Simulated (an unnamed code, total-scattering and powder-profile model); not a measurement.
**A powder scan of RbRuF3**

Simulated profile: kinematic lines, pseudo-Voigt shape with a Gaussian part from the instrument and a Lorentzian part 0.9λ/(D cos θ) + 4ε tan θ from the sample; no absorption or asymmetry.

Set-up: Co Kα1+Kα2 X-rays, λ = 1.789 Å (Kα1); 10° to 90° in steps of 0.013°; instrument width H² = U tan²θ + V tan θ + W with U = 0.0166, V = -0.0014, W = 0.0111 deg²; strongest peak 100000 counts, Poisson noise, background 0.5 % of it at low angle. The phase is pure RbRuF3. The structure is made up (other elements in a known structure type) and was relaxed with DFT (PBEsol) in that symmetry; it need not be stable. Peaks picked from the smoothed scan:

| 2θ (°) | height | FWHM (°) |
| --- | --- | --- |
| 24.699 | 7.0 | 0.254 |
| 35.215 | 100.0 | 0.277 |
| 43.490 | 2.0 | 0.308 |
| 50.653 | 30.0 | 0.332 |
| 57.127 | 1.6 | 0.355 |
| 63.180 | 25.2 | 0.382 |
| 74.437 | 12.4 | 0.441 |
| 85.088 | 8.0 | 0.513 |

Picked widths are read at half the prominence, so those of peaks with close neighbours or at the end of the range are artefacts. Each line has a Kα2 partner, which isn't picked apart here.

**Task.** Index the well-separated peaks and refine the cell.

On cubic axes (1/d² = (h² + k² + l²)/a²) the peaks free of neighbours at other d are 24.699° = 100, 35.215° = 110, 43.490° = 111, 50.653° = 200, 63.180° = 211, 74.437° = 220, 85.088° = 310. Least squares on the picked positions gives a = 4.1829 Å, r.m.s. 0.0085° in 2θ. The other picked peaks are weak, overlap or lie at the end of the range, and are left out of the fit. Where Kα1 and Kα2 aren't resolved the maximum lies above the Kα1 position, which biases the cell low.

The simulation used a = 4.1844 Å in Pm-3m, with crystallites of 60 nm and microstrain 0.0005; 9 lines above 0.2 % of the strongest lie in the range and 8 maxima were picked. The fitted edges miss the true ones by up to 0.0016 Å.

In the true structure no condition holds for general hkl: the lattice is primitive. The space group sets no further condition on zones or rows. Absences alone leave P23, Pm-3, P432, P-43m and Pm-3m; intensities must choose among them.

Cost of the run (unnamed code, cell relaxation, PBEsol, RbRuF3, 5 atoms, k-mesh 6×6×6, cutoff 420 eV): 4.2 s of wall time on 4 threads of Intel Xeon at 2.60GHz (Ice Lake), shared host.

[A formula made up here can match a known compound.]
